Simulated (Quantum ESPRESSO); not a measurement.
# CaF2 (fluorite type): gap and tunnelling decay against the lattice constant, part 3 of 4

Wanted: energy, gap and decay constants of CaF2 (fluorite type) over a range of lattice constants.

Quantum ESPRESSO 7.5; plane-wave DFT, PBE, GBRV ultrasoft pseudopotentials.

So far: Set-up; Ground state, a = 5.17 Å; Complex band structure, a = 5.17 Å; Self-consistent run, a = 5.252 Å.

### 5. Complex band structure, a = 5.252 Å

Level of this step: complex band structure by pwcond; plane-wave DFT, PBE, GBRV ultrasoft pseudopotentials (Quantum ESPRESSO).

a1.cbs.in

```
&inputcond
  outdir = './out'
  prefixl = 'a1.scf'
  band_file = 'a1.cbs'
  ikind = 0
  ewind = 4.0
  epsproj = 1e-05
  nz1 = 7
  energy0 = 9.45
  denergy = -0.15
/
3
  0.00000000 0.00000000 1.00000000
  0.50000000 0.00000000 1.00000000
  0.50000000 0.50000000 1.00000000
71
```

The run is started by

```sh
> OMP_NUM_THREADS=1 mpirun -n 4 pwcond.x -in a1.cbs.in > a1.cbs.out
```

The log of the run:

```text
[banner, memory and clock lines left out]
Program PWCOND v.7.5 starts
[citation notice left out]

[...]
./out/a1.scf.save/

     IMPORTANT: XC functional enforced from input :
     Exchange-correlation= PBE
                           (   1   4   3   4   0   0   0)
     Any further DFT definition will be discarded
     Please, verify this is what you really want

     Check: negative core charge=   -0.000001
     Reading collected, re-writing distributed wavefunctions

===== INPUT FILE containing the left lead =====

     GEOMETRY:

[...]
Right moving states:
   k1(2pi/a)   k2(2pi/a)   E-Ef (eV)
  -0.3766589   0.0000000  -0.9000000
  -0.3766589   0.0000000  -0.9000000
 Left moving states:
   k1(2pi/a)   k2(2pi/a)   E-Ef (eV)
   0.3766591  -0.0000000  -0.9000000
   0.3766591  -0.0000000  -0.9000000

---  E-Ef =   -1.0500000  k =    0.5000000   0.5000000
---  ie =         71  ik =          3
 Nchannels of the left tip =            2
 Right moving states:
   k1(2pi/a)   k2(2pi/a)   E-Ef (eV)
  -0.4472470   0.0000000  -1.0500000
  -0.4472470   0.0000000  -1.0500000
 Left moving states:
   k1(2pi/a)   k2(2pi/a)   E-Ef (eV)
   0.4472471  -0.0000000  -1.0500000
   0.4472471  -0.0000000  -1.0500000

[...]
```

Run time: 2.5 min. Hardware: 4 MPI ranks of Arm Neoverse V1, shared host; peak memory 0.25 GiB.

Numbers from this step:

- peak of the smallest κ at the zone centre: 0.537 Å⁻¹
- peak of the smallest κ at (1/2, 0): 0.727 Å⁻¹
- peak of the smallest κ at (1/2, 1/2): 0.887 Å⁻¹

### 6. Self-consistent run, a = 5.335 Å

a2.scf.in

```
&control
  prefix = 'a2.scf'
  outdir = './out'
  pseudo_dir = './pseudo'
  calculation = 'scf'
  tprnfor = .true.
/
&system
  ibrav = 0
  nat = 6
  ntyp = 2
  ecutwfc = 40
  ecutrho = 200
  occupations = 'fixed'
  nbnd = 28
/
&electrons
  conv_thr = 1e-09
  mixing_beta = 0.6
  electron_maxstep = 120
/
ATOMIC_SPECIES
  Ca  40.0780  ca_pbe_v1.uspp.F.UPF
  F   18.9984  f_pbe_v1.4.uspp.F.UPF
CELL_PARAMETERS angstrom
  3.77241467763023 0.00000000000000 0.00000000000000
  0.00000000000000 3.77241467763023 0.00000000000000
  0.00000000000000 0.00000000000000 5.33500000000000
ATOMIC_POSITIONS crystal
  Ca  0.000000000000 0.000000000000 0.000000000000
  F   0.500000000000 0.000000000000 0.250000000000
  F   0.000000000000 0.500000000000 0.250000000000
  Ca  0.500000000000 0.500000000000 0.500000000000
  F   0.500000000000 0.000000000000 0.750000000000
  F   0.000000000000 0.500000000000 0.750000000000
K_POINTS automatic
  6 6 6 0 0 0
```

The run is started by

```sh
> OMP_NUM_THREADS=1 mpirun -n 4 pw.x -nk 4 -in a2.scf.in > a2.scf.out
```

The log of the run:

```text
[banner, memory and clock lines left out]
Program PWSCF v.7.5 starts
[...]
Message from routine setup:
[...]
number of electrons       =        48.00
     number of Kohn-Sham states=           28
     kinetic-energy cutoff     =      40.0000  Ry
     charge density cutoff     =     200.0000  Ry
[...]
number of k points=    40
[...]
Dense  grid:    24329 G-vectors     FFT dimensions: (  36,  36,  45)
[...]
Starting wfcs are   36 randomized atomic wfcs
[...]
estimated scf accuracy    <       0.67011775 Ry
[...]
estimated scf accuracy    <       0.29973084 Ry
[...]
estimated scf accuracy    <       0.00585468 Ry
[...]
estimated scf accuracy    <       0.00260805 Ry
[...]
estimated scf accuracy    <       0.00001322 Ry
[...]
estimated scf accuracy    <       0.00000078 Ry
[...]
estimated scf accuracy    <       0.00000060 Ry
[...]
estimated scf accuracy    <       0.00000054 Ry
[...]
estimated scf accuracy    <       0.00000003 Ry
[...]
estimated scf accuracy    <          1.7E-09 Ry
[...]
highest occupied, lowest unoccupied level (ev):     4.0827   11.8049
!    total energy              =    -345.40356365 Ry
     estimated scf accuracy    <          4.4E-10 Ry
[...]
one-electron contribution =    -127.63744805 Ry
     hartree contribution      =      89.94694884 Ry
     xc contribution           =     -61.89342044 Ry
     ewald contribution        =    -245.81964400 Ry
     convergence has been achieved in  11 iterations
[...]
Total force =     0.000002     Total SCF correction =     0.000000
[...]
```

Wall time 13 s (4 MPI ranks); peak memory 0.33 GiB.

Read from the output:

- free energy: -4699.4549 eV
- valence top, on the run's zero: 4.083 eV
- conduction bottom, on the run's zero: 11.80 eV
- gap by band count: 7.722 eV

The run needed 11 iterations to bring the estimated error under 1e-09 Ry.

### 7. Complex band structure, a = 5.335 Å

a2.cbs.in, as its differences from the input of step 5:

```diff
@@ -2,4 +2,4 @@
   outdir = './out'
-  prefixl = 'a1.scf'
-  band_file = 'a1.cbs'
+  prefixl = 'a2.scf'
+  band_file = 'a2.cbs'
   ikind = 0
```

The run is started by

```sh
> OMP_NUM_THREADS=1 mpirun -n 4 pwcond.x -in a2.cbs.in > a2.cbs.out
```

The log of the run:

```text
[banner, memory and clock lines left out]
Program PWCOND v.7.5 starts
[citation notice left out]

[...]
./out/a2.scf.save/

     IMPORTANT: XC functional enforced from input :
     Exchange-correlation= PBE
                           (   1   4   3   4   0   0   0)
     Any further DFT definition will be discarded
     Please, verify this is what you really want

     Check: negative core charge=   -0.000001
     Reading collected, re-writing distributed wavefunctions

===== INPUT FILE containing the left lead =====

     GEOMETRY:

[...]
Right moving states:
   k1(2pi/a)   k2(2pi/a)   E-Ef (eV)
  -0.3977956  -0.0000000  -0.9000000
  -0.3977956  -0.0000000  -0.9000000
 Left moving states:
   k1(2pi/a)   k2(2pi/a)   E-Ef (eV)
   0.3977956  -0.0000000  -0.9000000
   0.3977956  -0.0000000  -0.9000000

---  E-Ef =   -1.0500000  k =    0.5000000   0.5000000
---  ie =         71  ik =          3
 Nchannels of the left tip =            2
 Right moving states:
   k1(2pi/a)   k2(2pi/a)   E-Ef (eV)
  -0.4693361  -0.0000000  -1.0500000
  -0.4693361  -0.0000000  -1.0500000
 Left moving states:
   k1(2pi/a)   k2(2pi/a)   E-Ef (eV)
   0.4693361  -0.0000000  -1.0500000
   0.4693361  -0.0000000  -1.0500000

[...]
```

Elapsed: 2.9 min, on 4 MPI ranks; peak memory 0.26 GiB; 11 min of CPU time.

This step gave:

| Quantity | Value |
| --- | --- |
| peak of the smallest κ at the zone centre | 0.531 Å⁻¹ |
| energy of the peak at the zone centre | 3.6 eV |
| peak of the smallest κ at (1/2, 0) | 0.721 Å⁻¹ |
| peak of the smallest κ at (1/2, 1/2) | 0.882 Å⁻¹ |

### 8. Ground state, a = 5.417 Å

a3.scf.in, as its differences from the input of step 6:

```diff
@@ -1,3 +1,3 @@
 &control
-  prefix = 'a2.scf'
+  prefix = 'a3.scf'
   outdir = './out'
@@ -25,5 +25,5 @@
 CELL_PARAMETERS angstrom
-  3.77241467763023 0.00000000000000 0.00000000000000
-  0.00000000000000 3.77241467763023 0.00000000000000
-  0.00000000000000 0.00000000000000 5.33500000000000
+  3.83039743368753 0.00000000000000 0.00000000000000
+  0.00000000000000 3.83039743368753 0.00000000000000
+  0.00000000000000 0.00000000000000 5.41700000000000
 ATOMIC_POSITIONS crystal
```

The run is started by

```sh
> OMP_NUM_THREADS=1 mpirun -n 4 pw.x -nk 4 -in a3.scf.in > a3.scf.out
```

The log of the run:

```text
[banner, memory and clock lines left out]
Program PWSCF v.7.5 starts
[...]
Message from routine setup:
[...]
number of electrons       =        48.00
     number of Kohn-Sham states=           28
     kinetic-energy cutoff     =      40.0000  Ry
     charge density cutoff     =     200.0000  Ry
[...]
number of k points=    40
[...]
Dense  grid:    25523 G-vectors     FFT dimensions: (  36,  36,  48)
[...]
Starting wfcs are   36 randomized atomic wfcs
[...]
estimated scf accuracy    <       0.68100748 Ry
[...]
estimated scf accuracy    <       0.32551586 Ry
[...]
estimated scf accuracy    <       0.00605311 Ry
[...]
estimated scf accuracy    <       0.00296194 Ry
[...]
estimated scf accuracy    <       0.00000839 Ry
[...]
estimated scf accuracy    <       0.00000105 Ry
[...]
estimated scf accuracy    <       0.00000075 Ry
[...]
estimated scf accuracy    <       0.00000042 Ry
[...]
estimated scf accuracy    <       0.00000002 Ry
[...]
estimated scf accuracy    <          2.2E-09 Ry
[...]
highest occupied, lowest unoccupied level (ev):     3.6140   11.0535
!    total energy              =    -345.41463265 Ry
     estimated scf accuracy    <          3.0E-10 Ry
[...]
one-electron contribution =    -133.43313674 Ry
     hartree contribution      =      91.90486122 Ry
     xc contribution           =     -61.78781536 Ry
     ewald contribution        =    -242.09854176 Ry
     convergence has been achieved in  11 iterations
[...]
Total force =     0.000000     Total SCF correction =     0.000000
[...]
```

Run time: 13 s. Hardware: 4 MPI ranks; peak memory 0.33 GiB.

Numbers from this step:

* free energy: -4699.6055 eV
* valence top, on the run's zero: 3.614 eV
* conduction bottom, on the run's zero: 11.05 eV
* gap by band count: 7.439 eV

### 9. Complex bands with pwcond.x, a = 5.417 Å

a3.cbs.in, as its differences from the input of step 7:

```diff
@@ -2,4 +2,4 @@
   outdir = './out'
-  prefixl = 'a2.scf'
-  band_file = 'a2.cbs'
+  prefixl = 'a3.scf'
+  band_file = 'a3.cbs'
   ikind = 0
```

The run is started by

```sh
> OMP_NUM_THREADS=1 mpirun -n 4 pwcond.x -in a3.cbs.in > a3.cbs.out
```

The log of the run:

```text
[banner, memory and clock lines left out]
Program PWCOND v.7.5 starts
[citation notice left out]

[...]
./out/a3.scf.save/

     IMPORTANT: XC functional enforced from input :
     Exchange-correlation= PBE
                           (   1   4   3   4   0   0   0)
     Any further DFT definition will be discarded
     Please, verify this is what you really want

     Check: negative core charge=   -0.000001
     Reading collected, re-writing distributed wavefunctions

===== INPUT FILE containing the left lead =====

     GEOMETRY:

[...]
Right moving states:
   k1(2pi/a)   k2(2pi/a)   E-Ef (eV)
  -0.4188099   0.0000000  -0.9000000
  -0.4188099   0.0000000  -0.9000000
 Left moving states:
   k1(2pi/a)   k2(2pi/a)   E-Ef (eV)
   0.4188099  -0.0000000  -0.9000000
   0.4188099  -0.0000000  -0.9000000

---  E-Ef =   -1.0500000  k =    0.5000000   0.5000000
---  ie =         71  ik =          3
 Nchannels of the left tip =            2
 Right moving states:
   k1(2pi/a)   k2(2pi/a)   E-Ef (eV)
  -0.4919216   0.0000000  -1.0500000
  -0.4919216   0.0000000  -1.0500000
 Left moving states:
   k1(2pi/a)   k2(2pi/a)   E-Ef (eV)
   0.4919216  -0.0000000  -1.0500000
   0.4919216  -0.0000000  -1.0500000

[...]
```

It took 3.7 min on 4 MPI ranks; peak memory 0.3 GiB.

This step gave:

```
peak of the smallest κ at the zone centre : 0.525 Å⁻¹
energy of the peak at the zone centre     : 3.45 eV
peak of the smallest κ at (1/2, 0)        : 0.716 Å⁻¹
peak of the smallest κ at (1/2, 1/2)      : 0.875 Å⁻¹
```

### 10. Ground state, a = 5.5 Å

a4.scf.in, as its differences from the input of step 8:

```diff
@@ -1,3 +1,3 @@
 &control
-  prefix = 'a3.scf'
+  prefix = 'a4.scf'
   outdir = './out'
@@ -25,5 +25,5 @@
 CELL_PARAMETERS angstrom
-  3.83039743368753 0.00000000000000 0.00000000000000
-  0.00000000000000 3.83039743368753 0.00000000000000
-  0.00000000000000 0.00000000000000 5.41700000000000
+  3.88908729652601 0.00000000000000 0.00000000000000
+  0.00000000000000 3.88908729652601 0.00000000000000
+  0.00000000000000 0.00000000000000 5.50000000000000
 ATOMIC_POSITIONS crystal
```

The run is started by

```sh
> OMP_NUM_THREADS=1 mpirun -n 4 pw.x -nk 4 -in a4.scf.in > a4.scf.out
```

The log of the run:

```text
[banner, memory and clock lines left out]
Program PWSCF v.7.5 starts
[...]
Message from routine setup:
[...]
number of electrons       =        48.00
     number of Kohn-Sham states=           28
     kinetic-energy cutoff     =      40.0000  Ry
     charge density cutoff     =     200.0000  Ry
[...]
number of k points=    40
[...]
Dense  grid:    26867 G-vectors     FFT dimensions: (  36,  36,  48)
[...]
Starting wfcs are   36 randomized atomic wfcs
[...]
estimated scf accuracy    <       0.69496080 Ry
[...]
estimated scf accuracy    <       0.35334713 Ry
[...]
estimated scf accuracy    <       0.00626095 Ry
[...]
estimated scf accuracy    <       0.00332665 Ry
[...]
estimated scf accuracy    <       0.00001135 Ry
[...]
estimated scf accuracy    <       0.00000151 Ry
[...]
estimated scf accuracy    <       0.00000126 Ry
[...]
estimated scf accuracy    <       0.00000047 Ry
[...]
estimated scf accuracy    <       0.00000002 Ry
[...]
estimated scf accuracy    <          1.9E-09 Ry
[...]
highest occupied, lowest unoccupied level (ev):     3.1714   10.3379
!    total energy              =    -345.41861077 Ry
     estimated scf accuracy    <          4.4E-10 Ry
[...]
one-electron contribution =    -139.15163168 Ry
     hartree contribution      =      93.86733938 Ry
     xc contribution           =     -61.68926380 Ry
     ewald contribution        =    -238.44505468 Ry
     convergence has been achieved in  11 iterations
[...]
Total force =     0.000000     Total SCF correction =     0.000000
[...]
```

Wall time 13 s (4 MPI ranks); peak memory 0.34 GiB.

Read from the output:

```
free energy                          : -4699.6596 eV
valence top, on the run's zero       : 3.171 eV
conduction bottom, on the run's zero : 10.34 eV
gap by band count                    : 7.167 eV
```

### 11. Complex band structure, a = 5.5 Å

a4.cbs.in, as its differences from the input of step 9:

```diff
@@ -2,4 +2,4 @@
   outdir = './out'
-  prefixl = 'a3.scf'
-  band_file = 'a3.cbs'
+  prefixl = 'a4.scf'
+  band_file = 'a4.cbs'
   ikind = 0
```

The run is started by

```sh
> OMP_NUM_THREADS=1 mpirun -n 4 pwcond.x -in a4.cbs.in > a4.cbs.out
```

The log of the run:

```text
[banner, memory and clock lines left out]
Program PWCOND v.7.5 starts
[citation notice left out]

[...]
./out/a4.scf.save/

     IMPORTANT: XC functional enforced from input :
     Exchange-correlation= PBE
                           (   1   4   3   4   0   0   0)
     Any further DFT definition will be discarded
     Please, verify this is what you really want

     Check: negative core charge=   -0.000001
     Reading collected, re-writing distributed wavefunctions

===== INPUT FILE containing the left lead =====

     GEOMETRY:

[...]
Right moving states:
   k1(2pi/a)   k2(2pi/a)   E-Ef (eV)
  -0.4403908  -0.0000000  -0.9000000
  -0.4403908  -0.0000000  -0.9000000
 Left moving states:
   k1(2pi/a)   k2(2pi/a)   E-Ef (eV)
   0.4403908   0.0000000  -0.9000000
   0.4403908   0.0000000  -0.9000000

---  E-Ef =   -1.0500000  k =    0.5000000   0.5000000
---  ie =         71  ik =          3
 Nchannels of the left tip =            2
 Right moving states:
   k1(2pi/a)   k2(2pi/a)   E-Ef (eV)
   0.4842604  -0.0000000  -1.0500000
   0.4842604  -0.0000000  -1.0500000
 Left moving states:
   k1(2pi/a)   k2(2pi/a)   E-Ef (eV)
  -0.4842604   0.0000000  -1.0500000
  -0.4842604   0.0000000  -1.0500000

[...]
```

Elapsed: 4 min, on 4 MPI ranks; peak memory 0.31 GiB.

This step gave:

* peak of the smallest κ at the zone centre: 0.52 Å⁻¹
* energy of the peak at the zone centre: 3.3 eV
* peak of the smallest κ at (1/2, 0): 0.71 Å⁻¹
* peak of the smallest κ at (1/2, 1/2): 0.869 Å⁻¹

K across = (0, 0) in the cell's reciprocal vectors; values within 0.0025 1/Å of each other count once, columns are sorted by size at each energy, a dash where no further value was kept. Table of Im kz of the slowest decaying states by energy, zero at the highest filled level of the SCF mesh:

| energy (eV) | decay 1 (Å⁻¹) | decay 2 (Å⁻¹) | decay 3 (Å⁻¹) |
| --- | --- | --- | --- |
| -1.05 | 0.484 | 0.856 | 1.34 |
| -0.75 | 0.48 | 0.783 | 1.32 |
| -0.45 | 0.331 | 0.633 | 1.31 |
| -0.15 | 0.13 | 0.444 | 1.29 |
| 0.00 | 0.202 | 0.605 | 1.28 |
| 0.15 | 0.176 | 0.251 | 0.694 |
| 0.30 | 0.245 | 0.289 | 0.758 |
| 0.60 | 0.335 | 0.347 | 0.849 |
| 0.90 | 0.391 | 0.398 | 0.914 |
| 1.20 | 0.425 | 0.446 | 0.964 |
| 1.50 | 0.451 | 0.484 | 1.00 |
| 1.80 | 0.473 | 0.515 | 1.04 |
| 2.10 | 0.489 | 0.541 | 1.07 |
| 2.40 | 0.502 | 0.562 | 1.09 |
| 2.70 | 0.511 | 0.58 | 1.1 |
| 2.85 | 0.515 | 0.588 | 1.09 |
| 3.15 | 0.519 | 0.601 | 1.07 |
| 3.45 | 0.52 | 0.612 | 1.05 |
| 3.75 | 0.518 | 0.62 | 1.02 |
| 4.05 | 0.513 | 0.626 | 1.00 |
| 4.35 | 0.504 | 0.629 | 0.973 |
| 4.65 | 0.492 | 0.631 | 0.942 |
| 4.95 | 0.475 | 0.631 | 0.91 |
| 5.25 | 0.455 | 0.629 | 0.876 |
| 5.55 | 0.429 | 0.624 | 0.839 |
| 5.70 | 0.413 | 0.621 | 0.819 |
| 6.00 | 0.378 | 0.614 | 0.777 |
| 6.30 | 0.333 | 0.604 | 0.731 |
| 6.60 | 0.275 | 0.591 | 0.678 |
| 6.90 | 0.192 | 0.576 | 0.618 |
| 7.20 | 0.547 | 0.557 | 0.763 |
| 7.50 | 0.455 | 0.534 | 0.736 |
| 7.80 | 0.324 | 0.506 | 0.706 |
| 8.10 | 0.471 | 0.671 | 0.746 |
| 8.25 | 0.451 | 0.65 | 0.694 |
| 8.55 | 0.049 | 0.402 | 0.57 |
| 8.85 | 0.115 | 0.336 | 0.391 |
| 9.15 | 0.236 | 0.327 | 1.07 |
| 9.45 | 0.455 | 1.03 | 1.66 |

### 12. Ground state, a = 5.582 Å

a5.scf.in, as its differences from the input of step 10:

```diff
@@ -1,3 +1,3 @@
 &control
-  prefix = 'a4.scf'
+  prefix = 'a5.scf'
   outdir = './out'
@@ -25,5 +25,5 @@
 CELL_PARAMETERS angstrom
-  3.88908729652601 0.00000000000000 0.00000000000000
-  0.00000000000000 3.88908729652601 0.00000000000000
-  0.00000000000000 0.00000000000000 5.50000000000000
+  3.94707005258331 0.00000000000000 0.00000000000000
+  0.00000000000000 3.94707005258331 0.00000000000000
+  0.00000000000000 0.00000000000000 5.58200000000000
 ATOMIC_POSITIONS crystal
```

The run is started by

```sh
> OMP_NUM_THREADS=1 mpirun -n 4 pw.x -nk 4 -in a5.scf.in > a5.scf.out
```

The log of the run:

```text
[banner, memory and clock lines left out]
Program PWSCF v.7.5 starts
[...]
Message from routine setup:
[...]
number of electrons       =        48.00
     number of Kohn-Sham states=           28
     kinetic-energy cutoff     =      40.0000  Ry
     charge density cutoff     =     200.0000  Ry
[...]
number of k points=    40
[...]
Dense  grid:    28051 G-vectors     FFT dimensions: (  36,  36,  48)
[...]
Starting wfcs are   36 randomized atomic wfcs
[...]
estimated scf accuracy    <       0.71144674 Ry
[...]
estimated scf accuracy    <       0.38541903 Ry
[...]
estimated scf accuracy    <       0.00648032 Ry
[...]
estimated scf accuracy    <       0.00375189 Ry
[...]
estimated scf accuracy    <       0.00006237 Ry
[...]
estimated scf accuracy    <       0.00000239 Ry
[...]
estimated scf accuracy    <       0.00000192 Ry
[...]
estimated scf accuracy    <       0.00000013 Ry
[...]
estimated scf accuracy    <       0.00000001 Ry
[...]
highest occupied, lowest unoccupied level (ev):     2.7618    9.6730
!    total energy              =    -345.41643178 Ry
     estimated scf accuracy    <          1.4E-10 Ry
[...]
one-electron contribution =    -144.66095783 Ry
     hartree contribution      =      95.78621609 Ry
     xc contribution           =     -61.59941116 Ry
     ewald contribution        =    -234.94227888 Ry
     convergence has been achieved in  10 iterations
[...]
Total force =     0.000000     Total SCF correction =     0.000002
[...]
```

It took 12 s on 4 MPI ranks; peak memory 0.35 GiB.

Numbers from this step:

| Property | Result |
| --- | --- |
| free energy | -4699.6300 eV |
| valence top, on the run's zero | 2.762 eV |
| conduction bottom, on the run's zero | 9.673 eV |
| gap by band count | 6.911 eV |

### 13. Complex bands with pwcond.x, a = 5.582 Å

a5.cbs.in, as its differences from the input of step 11:

```diff
@@ -2,4 +2,4 @@
   outdir = './out'
-  prefixl = 'a4.scf'
-  band_file = 'a4.cbs'
+  prefixl = 'a5.scf'
+  band_file = 'a5.cbs'
   ikind = 0
```

The run is started by

```sh
> OMP_NUM_THREADS=1 mpirun -n 4 pwcond.x -in a5.cbs.in > a5.cbs.out
```

The log of the run:

```text
[banner, memory and clock lines left out]
Program PWCOND v.7.5 starts
[citation notice left out]

[...]
./out/a5.scf.save/

     IMPORTANT: XC functional enforced from input :
     Exchange-correlation= PBE
                           (   1   4   3   4   0   0   0)
     Any further DFT definition will be discarded
     Please, verify this is what you really want

     Check: negative core charge=   -0.000001
     Reading collected, re-writing distributed wavefunctions

===== INPUT FILE containing the left lead =====

     GEOMETRY:

[...]
Right moving states:
   k1(2pi/a)   k2(2pi/a)   E-Ef (eV)
  -0.4627758  -0.0000000  -0.9000000
  -0.4627758  -0.0000000  -0.9000000
 Left moving states:
   k1(2pi/a)   k2(2pi/a)   E-Ef (eV)
   0.4627758  -0.0000000  -0.9000000
   0.4627758  -0.0000000  -0.9000000

---  E-Ef =   -1.0500000  k =    0.5000000   0.5000000
---  ie =         71  ik =          3
 Nchannels of the left tip =            2
 Right moving states:
   k1(2pi/a)   k2(2pi/a)   E-Ef (eV)
   0.4589603  -0.0000000  -1.0500000
   0.4589603  -0.0000000  -1.0500000
 Left moving states:
   k1(2pi/a)   k2(2pi/a)   E-Ef (eV)
  -0.4589603  -0.0000000  -1.0500000
  -0.4589603  -0.0000000  -1.0500000

[...]
```

The job ended after 4.2 min (4 MPI ranks; peak memory 0.31 GiB; 17 min of CPU time).

Numbers from this step:

```
peak of the smallest κ at the zone centre : 0.515 Å⁻¹
energy of the peak at the zone centre     : 3.15 eV
peak of the smallest κ at (1/2, 0)        : 0.705 Å⁻¹
peak of the smallest κ at (1/2, 1/2)      : 0.864 Å⁻¹
```

(Continued in part 4 of 4.)

[Logs are printed without paths, hosts, clocks, repeated set-up lines and the standing remarks that a program may print on its own settings, such as how far it seeks lower states.]

[Hosts, paths, dates, database ids (printed as entryN), source tags and the programs' standing remarks are cut or masked in the printed files.]

[Maps of the electrostatic potential energy from the unnamed code leave out the sawtooth potential of an applied field or a dipole correction, so their vacuum need not be flat; planar profiles and work functions include it.]
